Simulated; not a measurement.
# CsCl (148 atoms) in the fluid state, part 2 of 3

Aim: follow CsCl (148 atoms) in the fluid state with forces from DFT, and read its local order and motion.

Kohn-Sham DFT, PBE+D3(BJ), PAW (set soft_2), plane waves.

The cell: 74 Cs and 74 Cl. Only the Γ point is sampled, in a cell whose shortest periodic width is 20 Å. Spin–orbit coupling is left out.

So far. Step 3 (Brought to 1030 K): Over the second half of 360 fs the temperature averages 1027 K, falling from about 1063 to 910 K (means over the first and last quarter of that half). From first frame to last Cl has the largest mean square displacement, 1.2 Å² at the end; the farthest move is 2.41 Å. The run spans 0.36 ps, too short for its means to be equilibrium values.

**4. Liquid at 1030 K**

The hot cell is sampled with a Nosé–Hoover thermostat, which disturbs diffusion little, and with stress on.

input.yaml

```yaml
crystal:
  lattice:
    - [19.7822, 0.0, 0.0]
    - [0.0, 19.7822, 0.0]
    - [0.0, 0.0, 19.7822]
  atoms:
    - { symbol: Cs, position: [0.24787, 0.01375, 0.88832] }
    - { symbol: Cs, position: [0.47972, 0.50829, 0.97572] }
    - { symbol: Cs, position: [0.12909, 0.58036, 0.31663] }
    - { symbol: Cs, position: [0.04918, 0.72827, 0.93555] }
    - { symbol: Cs, position: [0.92442, 0.49006, 0.84993] }
    - { symbol: Cs, position: [0.53396, 0.11848, 0.15372] }
    - { symbol: Cs, position: [0.90089, 0.77856, 0.18853] }
    - { symbol: Cs, position: [0.38472, 0.80592, 0.10067] }
    - { symbol: Cs, position: [0.54061, 0.40924, 0.59212] }
    - { symbol: Cs, position: [0.10176, 0.47929, 0.55782] }
    - { symbol: Cs, position: [0.1583, 0.21005, 0.59179] }
    - { symbol: Cs, position: [0.59819, 0.62521, 0.36737] }
    - { symbol: Cs, position: [0.53971, 0.28059, 0.35155] }
    - { symbol: Cs, position: [0.15916, 0.49787, 0.85036] }
    - { symbol: Cs, position: [0.14132, 0.88118, 0.72682] }
    - { symbol: Cs, position: [0.87352, 0.55079, 0.30341] }
    - { symbol: Cs, position: [0.35618, 0.18088, 0.32222] }
    - { symbol: Cs, position: [0.74183, 0.66643, 0.93443] }
    - { symbol: Cs, position: [0.25592, 0.71383, 0.71292] }
    - { symbol: Cs, position: [0.15836, 0.84262, 0.49164] }
    - { symbol: Cs, position: [0.62757, 0.61698, 0.11999] }
    - { symbol: Cs, position: [0.84961, 0.31419, 0.27432] }
    - { symbol: Cs, position: [0.52017, 0.79004, 0.87022] }
    - { symbol: Cs, position: [0.76359, 0.0672, 0.28632] }
    - { symbol: Cs, position: [0.37462, 0.91932, 0.71827] }
    - { symbol: Cs, position: [0.37634, 0.58609, 0.85991] }
    - { symbol: Cs, position: [0.81847, 0.08506, 0.7619] }
    - { symbol: Cs, position: [0.08667, 0.13972, 0.81468] }
    - { symbol: Cs, position: [0.47528, 0.59028, 0.69934] }
    - { symbol: Cs, position: [0.37184, 0.30371, 0.54863] }
    - { symbol: Cs, position: [0.35404, 0.65469, 0.28404] }
    - { symbol: Cs, position: [0.34404, 0.9425, 0.31243] }
    [... 110 atom lines left out ...]
    - { symbol: Cl, position: [0.83347, 0.3254, 0.57793] }
    - { symbol: Cl, position: [0.32479, 0.42003, 0.91107] }
    - { symbol: Cl, position: [0.39875, 0.18651, 0.69494] }
    - { symbol: Cl, position: [0.44362, 0.2639, 0.18846] }
    - { symbol: Cl, position: [0.78548, 0.93113, 0.70817] }
    - { symbol: Cl, position: [0.67015, 0.54946, 0.58936] }
kpoints:
  mp_grid: { grid: [1, 1, 1] }
hamiltonian:
  xc: pbe
  dispersion: d3bj
scf:
  occupations: { method: fermi_dirac, width: 0.089 }
output:
  forces: true
  stress: true
md:
  timestep: 2
  n_steps: 940
  ensemble: nvt_nose_hoover
  temperature: 1030
  initial_velocities: maxwell_boltzmann
  seed: 1283
```

The run is started by

```
$ dft run input.yaml --threads 32 --pin off --max-ram 143360MiB --backend cuda --events-out ev --progress --plain --runs-dir out
```

Numbers of over 12 decimals in the logs are rounded to 6 here.

Log:

```text
[...]
Warning: output.stress: scf.convergence.dr2_threshold = 1e-7 eV (the SCF's general default) is looser than the 1.08e-8 eV advised for a printed stress (1e-10 eV for each atom of the cell: 148, of which 108 are counted). What an SCF threshold leaves in a stress goes as its square root, and in the free energy as the threshold itself, and one threshold admits the most on a small cell: [...]
[...]
Crystal: 148 atoms, lattice volume = 7741.476 Å³
Basis set: ecut = 420 eV, 151203 PW (Γ), exchange–correlation on 270×270×270 points (8 copies of the dense FFT grid, shifted against one another)
Bands: 740, of which v1, the nominal top of the filled ones, is band 592 counted from 1 (591 counted from 0)
Symmetry: 1 space group operations
k-points: 1
[...]
SCF iter   1: F=—  HF=-499798.132505 eV  |F-HF|=—  |Δ(HF+E_count)|=         —  Δρ=8.52e-4  dr2=1.86e-1  ethr=1.77e-3  ⟨swp⟩=10.0  Hψ=4328  notcnv=0  defer=11
[...]
SCF iter   2: F=—  HF=-499798.095983 eV  |F-HF|=—  |Δ(HF+E_count)|=   3.65e-2  Δρ=3.88e-4  dr2=4.08e-2  ethr=1.57e-5  ⟨swp⟩=2.0  Hψ=1442  notcnv=0  defer=11
[...]
SCF iter   8: F=-499798.094779 eV  HF=-499798.094779 eV  |F-HF|=3.32e-9  |Δ(HF+E_count)|=   3.59e-8  Δρ=3.40e-7  dr2=1.64e-8  ethr=8.45e-12  ⟨swp⟩=4.0  Hψ=2438  notcnv=0
SCF 1 converged in 8 iterations: F = -499798.094779 eV  dr2 = 1.64e-8
[...]
md step     0: t =     0.00 fs  T =  1030.0 K  F+E_penalty+E_count = -499798.09477894 eV  E_kin = 19.571256 eV  conserved = -499778.52352250 eV  P_inst = 0.4169 GPa  (8 SCF iters)
[... from here on, the SCF cycles and remarks between the steps are left out ...]
md step    90: t =   180.00 fs  T =  1075.2 K  F+E_penalty+E_count = -499799.44615944 eV  E_kin = 20.430626 eV  conserved = -499778.52413633 eV  P_inst = 0.4731 GPa  (7 SCF iters)
md step   200: t =   400.00 fs  T =  1010.3 K  F+E_penalty+E_count = -499800.16806294 eV  E_kin = 19.197515 eV  conserved = -499778.52397407 eV  P_inst = 0.0689 GPa  (6 SCF iters)
md step   310: t =   620.00 fs  T =  1081.8 K  F+E_penalty+E_count = -499799.22857577 eV  E_kin = 20.556322 eV  conserved = -499778.52287209 eV  P_inst = 0.1888 GPa  (6 SCF iters)
md step   420: t =   840.00 fs  T =  1042.4 K  F+E_penalty+E_count = -499800.16709264 eV  E_kin = 19.807475 eV  conserved = -499778.52361339 eV  P_inst = 0.0177 GPa  (6 SCF iters)
md step   530: t =  1060.00 fs  T =   881.4 K  F+E_penalty+E_count = -499802.34088356 eV  E_kin = 16.747115 eV  conserved = -499778.52427153 eV  P_inst = -0.0359 GPa  (7 SCF iters)
md step   640: t =  1280.00 fs  T =  1035.0 K  F+E_penalty+E_count = -499800.57513352 eV  E_kin = 19.666110 eV  conserved = -499778.52406375 eV  P_inst = 0.1130 GPa  (6 SCF iters)
md step   750: t =  1500.00 fs  T =  1071.3 K  F+E_penalty+E_count = -499799.84277746 eV  E_kin = 20.356008 eV  conserved = -499778.52356754 eV  P_inst = -0.0245 GPa  (6 SCF iters)
md step   860: t =  1720.00 fs  T =   956.6 K  F+E_penalty+E_count = -499798.74700845 eV  E_kin = 18.176806 eV  conserved = -499778.52376523 eV  P_inst = 0.1259 GPa  (6 SCF iters)
md step   930: t =  1860.00 fs  T =  1048.7 K  F+E_penalty+E_count = -499797.86001449 eV  E_kin = 19.925960 eV  conserved = -499778.52244238 eV  P_inst = 0.0894 GPa  (6 SCF iters)
md step   939: t =  1878.00 fs  T =  1069.9 K  F+E_penalty+E_count = -499798.36482975 eV  E_kin = 20.329197 eV  conserved = -499778.52291937 eV  P_inst = 0.0555 GPa  (3 SCF iters)
md step   940: t =  1880.00 fs  T =  1073.5 K  F+E_penalty+E_count = -499798.44659327 eV  E_kin = 20.397573 eV  conserved = -499778.52295713 eV  P_inst = 0.0511 GPa  (6 SCF iters)
SCF converged after 6 iterations
Free energy (F): -499798.446593 eV
[...]
Internal energy: -499798.446590 eV  (E = F + TS)
E sigma→0 (E₀):  -499798.446591 eV
Entropy (-TS):   -0.000004 eV (-0.000 meV/atom)
Fermi energy:    2.651076 eV
[...]
--- Forces (eV/Å), atoms counted from 1 ---
[... 148 lines of forces left out ...]
  max |Σ_I F_I| component: 5.60e-5 eV/Å
--- Stress (GPa, compression-positive) ---
       -0.047917       0.100397      -0.029681
        0.100397      -0.196639       0.005381
       -0.029681       0.005381      -0.452221
  P = ⅓ Tr σ = -0.2323 GPa (-2.323 kbar)
--- MD trajectory: 940 steps, t = 0.0 → 1880.0 fs ---
[...]
conserved energy: peak-to-peak 2.297e-3 eV (1.552e-5 eV/atom) over 1880.0 fs
```

Run time: 16 min. Hardware: 1 × NVIDIA GB200 with 32 threads of Arm Neoverse V2, shared host; peak memory 2 GiB.

That memory is the host's.

The program notes that the SCF threshold is loose for the stress.

The trajectory, sampled:

```
time (fs)  T (K)  potential (meV/atom)  conserved (meV/atom)
      0.0   1030                   0.0                  0.00
    124.0   1026                   0.0                  0.00
    250.0    992                 -11.6                  0.00
    376.0    949                 -10.4                  0.00
    520.0   1080                  -4.6                  0.00
    640.0   1090                 -11.1                 -0.01
    760.0   1030                 -10.3                  0.00
    880.0   1022                 -15.3                  0.00
   1002.0    924                 -27.8                 -0.01
   1128.0    894                 -23.8                  0.00
   1252.0    927                  -8.2                  0.00
   1378.0   1067                 -11.7                  0.00
   1504.0   1064                 -11.1                  0.00
   1628.0    915                  -4.5                  0.00
   1754.0   1054                  -7.1                  0.00
   1880.0   1073                  -2.4                  0.00
```

Mean square displacement from the first frame to the last: Cs 6.8 Å², Cl 6.9 Å².

Mean square displacement against time lag:

| time lag (fs) | Cl (Å²) | Cs (Å²) |
| --- | --- | --- |
| 2 | 2.8e-4 | 7.4e-5 |
| 40 | 0.108 | 0.0291 |
| 80 | 0.374 | 0.112 |
| 118 | 0.667 | 0.229 |
| 158 | 0.937 | 0.383 |
| 196 | 1.14 | 0.548 |
| 236 | 1.31 | 0.733 |
| 274 | 1.46 | 0.913 |
| 314 | 1.61 | 1.10 |
| 352 | 1.75 | 1.28 |
| 392 | 1.89 | 1.45 |
| 430 | 2.03 | 1.61 |
| 470 | 2.17 | 1.78 |
| 510 | 2.31 | 1.93 |
| 548 | 2.46 | 2.07 |
| 588 | 2.60 | 2.22 |
| 626 | 2.74 | 2.36 |
| 666 | 2.88 | 2.50 |
| 704 | 3.00 | 2.63 |
| 744 | 3.12 | 2.78 |
| 782 | 3.22 | 2.91 |
| 822 | 3.32 | 3.05 |
| 860 | 3.42 | 3.19 |
| 900 | 3.52 | 3.32 |
| 940 | 3.62 | 3.46 |

From 753 steps of 2.0 fs, resolution about 22 cm-1. The vibrational density of states by wavenumber; read off at these points; values in 1e-3 per cm⁻¹:

```
wavenumber (cm⁻¹)       Cl       Cs
              0.0     1.81     7.07
             22.1     2.21     7.34
             50.0     3.10     5.22
             77.5     3.62     1.73
            100.0     3.53    0.729
            150.0     1.95    0.228
            200.0    0.361   0.0683
            250.0   0.0926   0.0228
            300.0   0.0251  0.00681
            350.0  0.00986  0.00267
            400.0  0.00339   9.0e-4
            450.0  0.00134   3.7e-4
            500.0   4.0e-4   1.4e-4
            550.0   1.7e-4   5.0e-5
```

Over the second half of 1880 fs the temperature averages 984 K with swings of 85 K r.m.s. The conserved energy stays within 0.016 meV/atom, peak to peak. From first frame to last Cl has the largest mean square displacement, 6.9 Å² at the end; the farthest move is 5.25 Å. By the end of the lags followed (0.94 ps), the least mobile element has a mean square displacement of 3.5 Å². The slope of the later half of the mean square displacement gives diffusion coefficients of about 5.1e-5 cm²/s (Cl) and 6.0e-5 cm²/s (Cs); over so short a run these are rough. The vibrational density of states (Cl) has its highest peak at 77.5 cm⁻¹. The run spans 1.88 ps, short against slow rearrangements.

**5. Distances and neighbours late in the run**

The g(r) is a mean over the second half; what follows it is taken at the last frame.

Density 2.67 g/cm³, 52.31 Å³ an atom.

Mean of 14 frames. g(r), total and by pair (bins of 0.2 Å):

```csv
r (Å),total,Cl-Cl,Cl-Cs,Cs-Cs
2.80,0.07,0.00,0.15,0.00
3.00,0.66,0.01,1.32,0.00
3.20,1.57,0.02,3.13,0.00
3.40,1.84,0.16,3.57,0.07
3.60,1.54,0.30,2.87,0.10
3.80,1.29,0.55,2.10,0.39
4.00,1.08,0.79,1.39,0.74
4.20,1.10,1.15,1.05,1.16
4.40,1.05,1.25,0.78,1.39
4.60,1.03,1.41,0.61,1.50
4.80,1.06,1.50,0.54,1.65
5.00,0.99,1.52,0.45,1.55
5.20,0.97,1.50,0.47,1.48
5.40,0.95,1.41,0.53,1.35
5.60,0.88,1.29,0.48,1.27
5.80,0.86,1.19,0.54,1.19
6.00,0.86,1.09,0.63,1.10
6.20,0.87,0.98,0.75,1.02
6.40,0.97,0.95,0.91,1.12
6.60,1.05,1.04,1.04,1.04
6.80,1.07,1.01,1.15,0.97
7.00,1.10,0.92,1.26,0.95
7.20,1.08,0.86,1.31,0.87
7.40,1.06,0.88,1.29,0.78
7.60,1.04,0.80,1.31,0.77
7.80,1.00,0.75,1.25,0.74
```

Bonds by pair of elements; cutoffs follow the first minimum of g(r), held within bounds set by covalent radii, and pairs that aren't listed don't count as bonded:

```csv
pair A-B,cutoff (Å),bonds,mean length (Å),spread (Å),shortest (Å),B about A,A about B
Cl-Cs,4.6,386,3.68,0.428,2.80,5.22,5.22
```

How many atoms have how many bonded neighbours:

```
element  mean  3   4   5   6  7
     Cl  5.22  1  14  30  26  3
     Cs  5.22  1  15  30  23  5
```

Bond angles, per cent of each kind in bins of 5°:

```
angle (°)  Cl-Cs-Cl  Cs-Cl-Cs
    45–50       0.0       0.1
    50–55       0.6       0.1
    55–60       1.2       0.7
    60–65       3.3       3.5
    65–70       6.6       5.6
    70–75       5.2       5.7
    75–80       8.3       8.8
    80–85       8.2       9.5
    85–90       7.2       7.3
    90–95       7.2       6.3
   95–100       6.0       5.4
  100–105       4.6       5.8
  105–110       4.6       5.1
  110–115       4.2       4.6
  115–120       5.0       4.4
  120–125       5.0       3.2
  125–130       3.6       3.0
  130–135       2.6       2.3
  135–140       2.1       3.0
  140–145       2.7       3.3
  145–150       2.4       2.5
  150–155       1.9       3.7
  155–160       2.9       1.7
  160–165       2.1       1.9
  165–170       1.3       1.7
  170–175       1.1       0.5
  175–180       0.0       0.4
```

Bond angles (no mean is given where the spread exceeds 20°):

```
   angle  count  mean (°)  spread (°)
Cl-Cs-Cl    843         -           -
Cs-Cl-Cs    840         -           -
```

Bond length by coordination (bonds to H left out):

```
element  coordination  atoms  mean bond length (Å)
     Cl             3      1                  3.23
     Cl             4     14                  3.52
     Cl             5     30                  3.63
     Cl             6     26                  3.77
     Cl             7      3                  3.89
     Cs             3      1                  3.19
     Cs             4     15                  3.56
     Cs             5     30                  3.65
     Cs             6     23                  3.77
     Cs             7      5                  3.71
```

First main peaks of g(r), for some of the pairs, lie near 3.3 Å (Cl-Cs). By these cutoffs 41 % of Cl atoms have 5 and 41 % of Cs atoms have 5 bonded neighbours. Bonds at Cs atoms with 4 neighbours average 3.56 Å, against 3.71 Å at those with 7.

[end of part 2 of 3]

[Logs are printed without paths, hosts, clocks, repeated set-up lines and the standing remarks that a program may print on its own settings, such as how far it seeks lower states.]

[Hosts, paths, dates, database ids (printed as entryN), source tags and the programs' standing remarks are cut or masked in the printed files.]
